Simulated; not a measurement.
## Metal on semiconductor: SiC/GaN/Hf

Is SiC/GaN/Hf a contact for electrons or for holes? The semiconductor is SiC zinc blende(111), undoped, with its far face capped by hydrogen, and the metal is Hf hcp(0001), with GaN zinc blende(111) between them (whole bilayers). After relaxation the nearest pair at the metal is Hf–Ga at 3.10 Å, at a slant. The common net has a side of 3.097 Å, which strains the semiconductor by +0.0 %, the layer between by -3.7 % and the metal by -3.2 %, against typed lattice constants near PBE's. The first steps treat the bulk crystals alone.

Method: PBE DFT, plane waves, PAW files, in the first sound run; inputs show where later runs differ.

## Step 1: Starting point

The structure is cubic, space group F-43m (No. 216). The conventional cell has a = 4.380 Å, b = 4.380 Å, c = 4.380 Å, α = 90.00°, β = 90.00°, γ = 90.00°. Nearest to Si lie 4 C at 1.90 Å. Nearest to C lie 4 Si at 1.90 Å. Farther neighbours are not listed.

## Step 2: The strained electrode, 6 atoms, electrode SiC zinc blende(111)

The electrode is held to the junction's net and relaxed along the normal; its spacing is used for the ideal lead layers.

Contents of input.yaml:

```yaml
crystal:
  lattice:
    - [3.097, 0.0, 0.0]
    - [-1.5485, 2.6820806755, 0.0]
    - [0.0, 0.0, 7.5866014998]
  atoms:
    - { symbol: Si, position: [0.0, 0.0, 0.0] }
    - { symbol: C, position: [0.0, 0.0, 0.25] }
    - { symbol: Si, position: [0.3333333333, 0.6666666667, 0.3333333333] }
    - { symbol: C, position: [0.3333333333, 0.6666666667, 0.5833333333] }
    - { symbol: Si, position: [0.6666666667, 0.3333333333, 0.6666666667] }
    - { symbol: C, position: [0.6666666667, 0.3333333333, 0.9166666667] }
kpoints:
  mp_grid: { grid: [12, 12, 4] }
scf:
  occupations: { method: fermi_dirac, width: 0.1 }
  max_iter: 150
hamiltonian:
  xc: pbe
relax:
  f_tol: 0.01
  max_steps: 40
  cell: { fix: [a, b, angles] }
```

Command:

```console
$ dft run input.yaml --threads 4 --pin off --max-ram 12288MiB --backend cpu --events-out ev --progress --plain --runs-dir out
```

Numbers of over 12 decimals in the logs are rounded to 6 here.

Log:

```text
Engine: dft, aarch64-unknown-linux-gnu
Pseudopotentials: kind: paw
Pseudopotential: Si, paw, valence charge 4, recommended cutoff 420 eV (normal), Si.paw
Pseudopotential: C, paw, valence charge 4, recommended cutoff 420 eV (normal), C.paw
Functional definition: PBE
  parameter kappa = 0.804
  parameter beta = 0.066725
  exchange = pbe_x(kappa = kappa, mu = beta*pi^2/3)
  correlation = pbe_c(beta = beta)
Crystal: 6 atoms, lattice volume = 63.017 Å³
Basis set: ecut = 420 eV, 1225 PW (Γ), exchange–correlation on 48×48×108 points (8 copies of the dense FFT grid, shifted against one another)
Bands: 18, of which v1, the nominal top of the filled ones, is band 12 counted from 1 (11 counted from 0)
Symmetry: 18 space group operations
Space group: R3m (ITA 160), of the structure as read, at distance tolerance 4.0e-5 Å
k-points: 69 of 576 (time reversal used)
Non-local potential: Si, projectors of the file, l = 0: 2, l = 1: 2, l = 2: 2
Non-local potential: C, projectors of the file, l = 0: 2, l = 1: 2, l = 2: 1
PAW form: soft (Blöchl's): semilocal exchange-correlation on the pseudo side does not see the compensation charge
PAW one-centre angular grid: Si, 110 points (default); XC on 64 Gauss nodes
PAW one-centre angular grid: C, 110 points (default); XC on 64 Gauss nodes
Initial density: superposition of atomic densities (neutral atoms: chi_scale 0, normalization atom), corrected by the library's trained network
Initial wavefunctions: pseudopotential atomic-orbital guess
Functional: x = pbe(κ = 0.804, μ = 0.219515), c = pbe(β = 0.066725)
SCF iter   1: F=—  HF=-2661.480583 eV  |F-HF|=—  |Δ(HF+E_count)|=         —  Δρ=2.38e-3  dr2=3.80e-3  ethr=1.77e-3  ⟨swp⟩=5.7  Hψ=7146  notcnv=0
preconditioner: auto → none  [insulator: Δε(μ)=1.348 eV  Ē_g=11.854 eV  σ=0.100 eV  W_gap=1.00  n_scr=4 (ndim 8)  ℏωp=22.9 eV  f_vac=0.000  D(μ)=0.00/eV (n_scr^D=0)  ε∞_Penn≈4.7]
SCF iter   2: F=—  HF=-2661.480514 eV  |F-HF|=—  |Δ(HF+E_count)|=   6.86e-5  Δρ=5.54e-4  dr2=5.85e-5  ethr=1.58e-5  ⟨swp⟩=2.3  Hψ=2590  notcnv=0
SCF iter   3: F=—  HF=-2661.480679 eV  |F-HF|=—  |Δ(HF+E_count)|=   1.65e-4  Δρ=2.58e-4  dr2=1.20e-5  ethr=2.44e-7  ⟨swp⟩=2.8  Hψ=1980  notcnv=0
iter 4 did not close the SCF: its close was put off for the readings that it lacked (scf_convergence_deferred on its scf_iter line)
SCF iter   4: F=-2661.480725 eV  HF=-2661.480725 eV  |F-HF|=1.88e-7  |Δ(HF+E_count)|=   4.61e-5  Δρ=1.36e-5  dr2=5.17e-8  ethr=5.01e-8  ⟨swp⟩=2.0  Hψ=1946  notcnv=0
iter 5 did not close the SCF: its close was put off for the readings that it lacked (scf_convergence_deferred on its scf_iter line)
SCF iter   5: F=-2661.480725 eV  HF=-2661.480725 eV  |F-HF|=7.41e-10  |Δ(HF+E_count)|=   2.12e-7  Δρ=1.49e-6  dr2=9.24e-10  ethr=2.16e-10  ⟨swp⟩=2.0  Hψ=1968  notcnv=0
SCF iter   6: F=-2661.480725 eV  HF=-2661.480725 eV  |F-HF|=3.09e-11  |Δ(HF+E_count)|=  8.72e-10  Δρ=2.40e-7  dr2=2.16e-11  ethr=3.85e-12  ⟨swp⟩=1.4  Hψ=3467  notcnv=0
SCF 1 converged in 6 iterations: F = -2661.480725 eV  dr2 = 2.16e-11
  greatest PAW one-centre occupation: 0.643 electrons in one spin orbital (limit 2), on the C atom at site 5 (counted from 0), in its partial waves of l = 0
relax step   1: F+E_penalty+E_count = -2661.48072521 eV  Δ(F+E_penalty+E_count) = +0.000e0 eV  max|allowed force component| = 6.019e-4 eV/Å  Δτ_max = 0.0000 Å  P = -0.028 GPa  Ω = 63.017 Å³  fix = [a, b, alpha, beta, gamma]  reactions: a -0.015, b -0.015 GPa  (6 SCF iters, dr2 threshold 1.00e-7 eV, accepted)
Crystal: 6 atoms, lattice volume = 63.013 Å³
Initial density: handed on by an earlier stage of this run
Initial wavefunctions: those handed on with the density
iter 1 solved again at ethr=1.37e-9 eV; its pass at ethr=3.10e-3 eV (dr2=3.29e-7 eV) is discarded
SCF iter   1: F=—  HF=-2661.480711 eV  |F-HF|=—  |Δ(HF+E_count)|=         —  Δρ=2.20e-5  dr2=3.34e-7  ethr=1.37e-9  ⟨swp⟩=2.7  Hψ=6870  notcnv=0
preconditioner: auto → none  [insulator: Δε(μ)=1.373 eV  Ē_g=11.864 eV  σ=0.100 eV  W_gap=1.00  n_scr=4 (ndim 8)  ℏωp=22.9 eV  f_vac=0.000  D(μ)=0.00/eV (n_scr^D=0)  ε∞_Penn≈4.7]
SCF iter   2: F=—  HF=-2661.480735 eV  |F-HF|=—  |Δ(HF+E_count)|=   2.39e-5  Δρ=5.92e-6  dr2=1.72e-8  ethr=1.37e-9  ⟨swp⟩=2.0  Hψ=2070  notcnv=0
iter 3 did not close the SCF: its close was put off for the readings that it lacked (scf_convergence_deferred on its scf_iter line)
SCF iter   3: F=-2661.480735 eV  HF=-2661.480735 eV  |F-HF|=8.64e-11  |Δ(HF+E_count)|=   4.45e-9  Δρ=1.91e-6  dr2=1.30e-9  ethr=7.19e-11  ⟨swp⟩=2.1  Hψ=2054  notcnv=0
iter 4 did not close the SCF: its close was put off for the readings that it lacked (scf_convergence_deferred on its scf_iter line)
SCF iter   4: F=-2661.480735 eV  HF=-2661.480735 eV  |F-HF|=1.64e-11  |Δ(HF+E_count)|=  2.50e-11  Δρ=3.09e-7  dr2=2.37e-11  ethr=5.40e-12  ⟨swp⟩=2.0  Hψ=2072  notcnv=0
iter 5 did not close the SCF: its close was put off for the readings that it lacked (scf_convergence_deferred on its scf_iter line)
SCF iter   5: F=-2661.480735 eV  HF=-2661.480735 eV  |F-HF|=9.09e-13  |Δ(HF+E_count)|=  1.86e-11  Δρ=2.91e-8  dr2=3.26e-13  ethr=1.00e-12  ⟨swp⟩=1.0  Hψ=1242  notcnv=0
iter 6 did not close the SCF: its close was put off for the readings that it lacked (scf_convergence_deferred on its scf_iter line)
SCF iter   6: F=-2661.480735 eV  HF=-2661.480735 eV  |F-HF|=4.55e-13  |Δ(HF+E_count)|=  4.55e-13  Δρ=5.73e-9  dr2=1.10e-14  ethr=1.00e-12  ⟨swp⟩=1.0  Hψ=1242  notcnv=0
SCF iter   7: F=-2661.480735 eV  HF=-2661.480735 eV  |F-HF|=0.00e0  |Δ(HF+E_count)|=  1.36e-12  Δρ=1.24e-9  dr2=7.56e-16  ethr=1.00e-12  ⟨swp⟩=1.0  Hψ=2760  notcnv=0
SCF 2 converged in 7 iterations: F = -2661.480735 eV  dr2 = 7.56e-16
relax step   2: F+E_penalty+E_count = -2661.48073472 eV  Δ(F+E_penalty+E_count) = -9.504e-6 eV  max|allowed force component| = 1.022e-3 eV/Å  Δτ_max = 0.0000 Å  P = -0.011 GPa  Ω = 63.013 Å³  energy of the carried Pulay correction = +8.637e-6 eV  fix = [a, b, alpha, beta, gamma]  reactions: a -0.010, b -0.010 GPa  (7 SCF iters, dr2 threshold 7.10e-9 eV, accepted)
Initial wavefunctions: pseudopotential atomic-orbital guess (no wavefunctions were taken with the density)
iter 1 solved again at ethr=7.88e-8 eV; its pass at ethr=3.10e-3 eV (dr2=1.89e-5 eV) is discarded
SCF iter   1: F=—  HF=-2661.480711 eV  |F-HF|=—  |Δ(HF+E_count)|=         —  Δρ=4.10e-6  dr2=4.73e-9  ethr=7.88e-8  ⟨swp⟩=3.0  Hψ=10492  notcnv=0
eigensolver tolerance schedule: the retry pair's looser diagonalisation over-reported the residual by 3996.91 of it (diagonalisation noise at 0.11 of the residual, at the tolerance the schedule requests for it); recorded, not acted on — ethr = c·dr2/N_el stays at c = 1.0e-1
SCF iter   2: F=—  HF=-2661.480735 eV  |F-HF|=—  |Δ(HF+E_count)|=   2.40e-5  Δρ=2.24e-6  dr2=1.79e-9  ethr=1.97e-11  ⟨swp⟩=3.0  Hψ=2815  notcnv=0
SCF iter   3: F=—  HF=-2661.480735 eV  |F-HF|=—  |Δ(HF+E_count)|=  2.13e-10  Δρ=1.44e-6  dr2=6.54e-10  ethr=7.44e-12  ⟨swp⟩=1.0  Hψ=1242  notcnv=0
SCF iter   4: F=—  HF=-2661.480735 eV  |F-HF|=—  |Δ(HF+E_count)|=  4.27e-11  Δρ=9.20e-7  dr2=2.44e-10  ethr=2.73e-12  ⟨swp⟩=1.0  Hψ=1242  notcnv=0
SCF iter   5: F=—  HF=-2661.480735 eV  |F-HF|=—  |Δ(HF+E_count)|=  1.82e-12  Δρ=7.00e-7  dr2=1.37e-10  ethr=1.02e-12  ⟨swp⟩=1.0  Hψ=1242  notcnv=0
SCF iter   6: F=—  HF=-2661.480735 eV  |F-HF|=—  |Δ(HF+E_count)|=  9.09e-13  Δρ=5.39e-7  dr2=8.16e-11  ethr=1.00e-12  ⟨swp⟩=1.0  Hψ=1242  notcnv=0
iter 7 did not close the SCF: its close was put off for the readings that it lacked (scf_convergence_deferred on its scf_iter line)
SCF iter   7: F=-2661.480735 eV  HF=-2661.480735 eV  |F-HF|=1.82e-12  |Δ(HF+E_count)|=  9.09e-13  Δρ=2.86e-7  dr2=2.31e-11  ethr=1.00e-12  ⟨swp⟩=1.0  Hψ=1242  notcnv=0
iter 8 did not close the SCF: its close was put off for the readings that it lacked (scf_convergence_deferred on its scf_iter line)
SCF iter   8: F=-2661.480735 eV  HF=-2661.480735 eV  |F-HF|=4.55e-13  |Δ(HF+E_count)|=  9.09e-13  Δρ=1.04e-7  dr2=3.04e-12  ethr=1.00e-12  ⟨swp⟩=1.0  Hψ=1242  notcnv=0
iter 9 did not close the SCF: its close was put off for the readings that it lacked (scf_convergence_deferred on its scf_iter line)
SCF iter   9: F=-2661.480735 eV  HF=-2661.480735 eV  |F-HF|=4.55e-13  |Δ(HF+E_count)|=  9.09e-13  Δρ=3.64e-8  dr2=3.63e-13  ethr=1.00e-12  ⟨swp⟩=1.0  Hψ=1242  notcnv=0
iter 10 did not close the SCF: its close was put off for the readings that it lacked (scf_convergence_deferred on its scf_iter line)
SCF iter  10: F=-2661.480735 eV  HF=-2661.480735 eV  |F-HF|=1.36e-12  |Δ(HF+E_count)|=  4.55e-13  Δρ=3.81e-10  dr2=8.67e-17  ethr=1.00e-12  ⟨swp⟩=1.0  Hψ=1242  notcnv=0
SCF iter  11: F=-2661.480735 eV  HF=-2661.480735 eV  |F-HF|=9.09e-13  |Δ(HF+E_count)|=  9.09e-13  Δρ=4.02e-10  dr2=8.26e-17  ethr=1.00e-12  ⟨swp⟩=1.0  Hψ=2766  notcnv=0
SCF 3 converged in 11 iterations: F = -2661.480735 eV  dr2 = 8.26e-17
relax step   3: F+E_penalty+E_count = -2661.48073472 eV  Δ(F+E_penalty+E_count) = +2.274e-12 eV  max|allowed force component| = 1.022e-3 eV/Å  Δτ_max = 0.0000 Å  P = -0.012 GPa  Ω = 63.013 Å³  fix = [a, b, alpha, beta, gamma]  reactions: a -0.011, b -0.011 GPa  stress off target by 1.37e-2 GPa on what of the cell is left free  SCF on the basis re-selected at this cell (its energy is not comparable with the rows above)  (11 SCF iters)
basis re-selected at this cell: Δ(F+E_penalty+E_count) = +2.274e-12 eV, ΔP = -0.000 GPa vs the last step (what re-selecting the basis moved, of the pressure what is left beyond the Pulay correction that the steps carried, after the strain that the cell walked since its last selection, with what the two solves' SCF thresholds leave and, on support functions, any second-order correction that the steps lacked; it is no  [...]
SCF converged after 11 iterations
Free energy (F): -2661.480735 eV
Harris-Foulkes:  -2661.480735 eV  (|F-HF|=9.09e-13)
Internal energy: -2661.480680 eV  (E = F + TS)
E sigma→0 (E₀):  -2661.480708 eV
Entropy (-TS):   -0.000054 eV (-0.009 meV/atom)
Fermi energy:    10.071551 eV
--- Per-component energies (eV) ---
  E_band       = 82.509951
  E_kinetic    = 404.742827
  E_local      = -315.956988  (includes V_loc(G=0)·N_el)
  E_nonlocal   = 154.990211
  E_hartree    = 96.611039
  E_xc         = -315.708293
  E_vxc        = -327.066085  (∫ρ·V_xc dr)
  E_paw        = -1836.062422  (= ΣΔE_a)
  E_vpaw       = -27.422126  (= ΣTr[D̂ρ^β])
  E_aug_tail   = 0.000034  (compensation charges beyond the density's cutoff)
  E_ewald      = -850.097088
  E_smearing   = -0.000054  (= −TS)
  E_closure    = 0.000000  (closes the sum)
  Σ components = -2661.480735   (vs F -2661.480735, Δ=0.00e0)
--- Forces (eV/Å), atoms counted from 1 ---
  atom   1  Si    -0.00000000     0.00000000     0.00102225
  atom   2  C      0.00000000    -0.00000000    -0.00102214
  atom   3  Si    -0.00000000     0.00000000     0.00102225
  atom   4  C      0.00000000    -0.00000000    -0.00102214
  atom   5  Si    -0.00000000     0.00000000     0.00102225
  atom   6  C      0.00000000    -0.00000000    -0.00102214
  max |Σ_I F_I| component: 3.54e-7 eV/Å
--- Stress (GPa, compression-positive) ---
       -0.010601       0.000000      -0.000000
        0.000000      -0.010601      -0.000000
       -0.000000      -0.000000      -0.013740
  P = ⅓ Tr σ = -0.0116 GPa (-0.116 kbar)
--- Relaxed structure (2 steps of the walk, 2 accepted, 1 SCFs on fresh bases) ---
  F+E_penalty+E_count = -2661.48073472 eV   max|allowed force component| = 1.022e-3 eV/Å   (the final SCF, on the basis selected at the relaxed cell)
  cell:  # Å, volume = 63.0125 Å³
    - [3.097000, 0, 0]
    - [-1.548500, 2.682081, 0]
    - [0, 0, 7.586017]
  atoms:
    - { symbol: Si, position: [0, 0, -3.873759538431512e-6] }
    - { symbol: C, position: [0, 0, 0.250004] }
    - { symbol: Si, position: [0.333333, 0.666667, 0.333329] }
    - { symbol: C, position: [0.333333, 0.666667, 0.583337] }
    - { symbol: Si, position: [0.666667, 0.333333, 0.666663] }
    - { symbol: C, position: [0.666667, 0.333333, 0.916671] }
```

Elapsed: 7 s, on 4 threads of Arm Neoverse V1, shared host; peak memory 0.42 GiB; 27 s of CPU time.

Little changed from the start: no atom moved by 0.005 Å and no cell edge by 0.1 %.

This step gave:

```yaml
free_energy: -2661.4807 eV
fermi_energy: 10.07 eV
pressure: -0.01165 GPa
```

## Step 3: The strained electrode, 2 atoms, electrode Hf hcp(0001)

System of this step: Hf. It takes space group P6_3/mmc (No. 194, hexagonal). The conventional cell has a = 3.097 Å, b = 3.097 Å, c = 5.164 Å, α = 90.00°, β = 90.00°, γ = 120.00°. Nearest to Hf lie 12 Hf at 3.10 to 3.14 Å.

The electrode is held to the junction's net and relaxed along the normal; its spacing is used for the ideal lead layers.

input.yaml, the sections that differ from step 2:

```yaml
crystal:
  lattice:
    - [3.097, 0.0, 0.0]
    - [-1.5485, 2.6820806755, 0.0]
    - [0.0, 0.0, 5.1637828125]
  atoms:
    - { symbol: Hf, position: [0.0, 0.0, 0.0] }
    - { symbol: Hf, position: [0.3333333333, 0.6666666667, 0.5] }
kpoints:
  mp_grid: { grid: [12, 12, 6] }
# scf, hamiltonian, relax: as in step 2
```

Log:

```text
[...]
Crystal: 2 atoms, lattice volume = 42.892 Å³
Basis set: ecut = 420 eV, 833 PW (Γ), exchange–correlation on 48×48×72 points (8 copies of the dense FFT grid, shifted against one another)
Bands: 32, of which v1, the nominal top of the filled ones, is band 26 counted from 1 (25 counted from 0)
Symmetry: 24 space group operations
[...]
k-points: 76 of 864
[...]
SCF iter   1: F=—  HF=-31442.681874 eV  |F-HF|=—  |Δ(HF+E_count)|=         —  Δρ=3.05e-3  dr2=1.90e-3  ethr=1.77e-3  ⟨swp⟩=4.4  Hψ=8009  notcnv=0
[...]
SCF iter   6: F=-31442.682110 eV  HF=-31442.682110 eV  |F-HF|=7.49e-10  |Δ(HF+E_count)|=   3.29e-7  Δρ=1.27e-5  dr2=3.70e-8  ethr=1.92e-10  ⟨swp⟩=5.0  Hψ=9736  notcnv=0
SCF 1 converged in 6 iterations: F = -31442.682110 eV  dr2 = 3.70e-8
[...]
relax step   1: F+E_penalty+E_count = -31442.68210953 eV  Δ(F+E_penalty+E_count) = +0.000e0 eV  max|allowed force component| = 1.203e-16 eV/Å  Δτ_max = 0.0000 Å  P = +5.771 GPa  Ω = 42.892 Å³  fix = [a, b, alpha, beta, gamma]  reactions: a +7.989, b +7.989 GPa  (6 SCF iters, dr2 threshold 1.00e-7 eV, accepted)
Crystal: 2 atoms, lattice volume = 43.425 Å³
Basis set: ecut = 420 eV, 869 PW (Γ), exchange–correlation on 48×48×72 points (8 copies of the dense FFT grid, shifted against one another)
[...]
SCF iter   5: F=-31442.682272 eV  HF=-31442.682272 eV  |F-HF|=1.37e-9  |Δ(HF+E_count)|=   3.50e-7  Δρ=9.31e-6  dr2=2.52e-8  ethr=3.85e-10  ⟨swp⟩=4.5  Hψ=9115  notcnv=0
SCF 2 converged in 5 iterations: F = -31442.682272 eV  dr2 = 2.52e-8
relax step   2: F+E_penalty+E_count = -31442.68227229 eV  Δ(F+E_penalty+E_count) = -1.628e-4 eV  max|allowed force component| = 5.227e-16 eV/Å  Δτ_max = 0.0000 Å  P = +4.279 GPa  Ω = 43.425 Å³  energy of the carried Pulay correction = -1.584e-4 eV  fix = [a, b, alpha, beta, gamma]  reactions: a +6.971, b +6.971 GPa  (5 SCF iters, dr2 threshold 2.00e-7 eV, accepted)
Crystal: 2 atoms, lattice volume = 43.184 Å³
[...]
SCF iter   4: F=-31442.683201 eV  HF=-31442.683202 eV  |F-HF|=1.09e-7  |Δ(HF+E_count)|=   1.73e-6  Δρ=2.91e-5  dr2=1.96e-7  ethr=3.85e-10  ⟨swp⟩=3.3  Hψ=11333  notcnv=0
SCF 3 converged in 4 iterations: F = -31442.683201 eV  dr2 = 1.96e-7
relax step   3: F+E_penalty+E_count = -31442.68320148 eV  Δ(F+E_penalty+E_count) = -9.292e-4 eV  max|allowed force component| = 7.401e-17 eV/Å  Δτ_max = 0.0000 Å  P = +4.942 GPa  Ω = 43.184 Å³  energy of the carried Pulay correction = -8.690e-5 eV  fix = [a, b, alpha, beta, gamma]  reactions: a +7.427, b +7.427 GPa  (4 SCF iters, dr2 threshold 2.00e-7 eV, accepted)
[...]
SCF iter   7: F=-31442.683288 eV  HF=-31442.683288 eV  |F-HF|=7.28e-12  |Δ(HF+E_count)|=    0.00e0  Δρ=1.52e-8  dr2=8.13e-14  ethr=1.00e-12  ⟨swp⟩=5.5  Hψ=11140  notcnv=0
SCF 4 converged in 7 iterations: F = -31442.683288 eV  dr2 = 8.13e-14
relax step   4: F+E_penalty+E_count = -31442.68328787 eV  Δ(F+E_penalty+E_count) = -8.639e-5 eV  max|allowed force component| = 3.238e-17 eV/Å  Δτ_max = 0.0000 Å  P = +4.942 GPa  Ω = 43.184 Å³  fix = [a, b, alpha, beta, gamma]  reactions: a +7.427, b +7.427 GPa  stress off target by 2.68e-2 GPa on what of the cell is left free  SCF on the basis re-selected at this cell (its energy is not comparable with the rows above)  (7 SCF iters)
basis re-selected at this cell: Δ(F+E_penalty+E_count) = -8.639e-5 eV, ΔP = +0.000 GPa vs the last step (what re-selecting the basis moved, of the pressure what is left beyond the Pulay correction that the steps carried, after the strain that the cell walked since its last selection, with what the two solves' SCF thresholds leave and, on support functions, any second-order correction that the steps lacked; it is no m [...]
SCF converged after 7 iterations
Free energy (F): -31442.683288 eV
[...]
Internal energy: -31442.623834 eV  (E = F + TS)
E sigma→0 (E₀):  -31442.653561 eV
Entropy (-TS):   -0.059454 eV (-29.727 meV/atom)
Fermi energy:    20.649192 eV
[...]
--- Stress (GPa, compression-positive) ---
        7.426951       0.000000       0.000000
        0.000000       7.426951       0.000000
        0.000000       0.000000      -0.026826
  P = ⅓ Tr σ = 4.9424 GPa (49.424 kbar)
--- Relaxed structure (3 steps of the walk, 3 accepted, 1 SCFs on fresh bases) ---
[...]
cell:  # Å, volume = 43.1840 Å³
    - [3.097000, 0, 0]
    - [-1.548500, 2.682081, 0]
    - [0, 0, 5.198882]
  atoms:
    - { symbol: Hf, position: [9.251858539620026e-18, -5.0885221963063406e-17, 0] }
    - { symbol: Hf, position: [0.333333, 0.666667, 0.5] }
```

Run time: 5.6 s. Hardware: 4 threads; peak memory 0.4 GiB; 21 s of CPU time.

The steps of the relaxation:

```csv
step,energy less that of the first step (eV),largest force component (eV/Å),pressure (GPa),volume (Å³)
1,0.0000,0.0000,5.77,42.89
2,-0.0002,0.0000,4.28,43.43
3,-0.0011,0.0000,4.94,43.18
4*,-0.0012,0.0000,4.94,43.18
```

Relaxation steps marked * repeat the geometry before them on a plane-wave basis chosen anew for their cell, so energy and pressure can jump there.

Forces are held to the 24 operations that the run works with; a distortion that breaks them can't arise in this run.

```
conventional cell, symmetrised  before  after  change
                         a (Å)   3.097  3.097  -0.0 %
                         b (Å)   3.097  3.097  -0.0 %
                         c (Å)   5.164  5.199  +0.7 %
              volume (Å³/atom)   21.45  21.59  +0.7 %
```

The relaxed structure:

```xyz
2
Lattice="3.0970 0.0000 0.0000 -1.5485 2.6821 0.0000 0.0000 0.0000 5.1989" Properties=species:S:1:pos:R:3 pbc="T T T"
Hf    0.0000    0.0000    0.0000
Hf    0.0000    1.7881    2.5994
```

Numbers from this step:

* free energy: -31442.6833 eV
* Fermi energy: 20.65 eV
* pressure: 4.942 GPa

[end of part 1 of 5]

[Logs are printed without paths, hosts, clocks, repeated set-up lines and the standing remarks that a program may print on its own settings, such as how far it seeks lower states.]

[Hosts, paths, dates, database ids (printed as entryN), source tags and the programs' standing remarks are cut or masked in the printed files.]
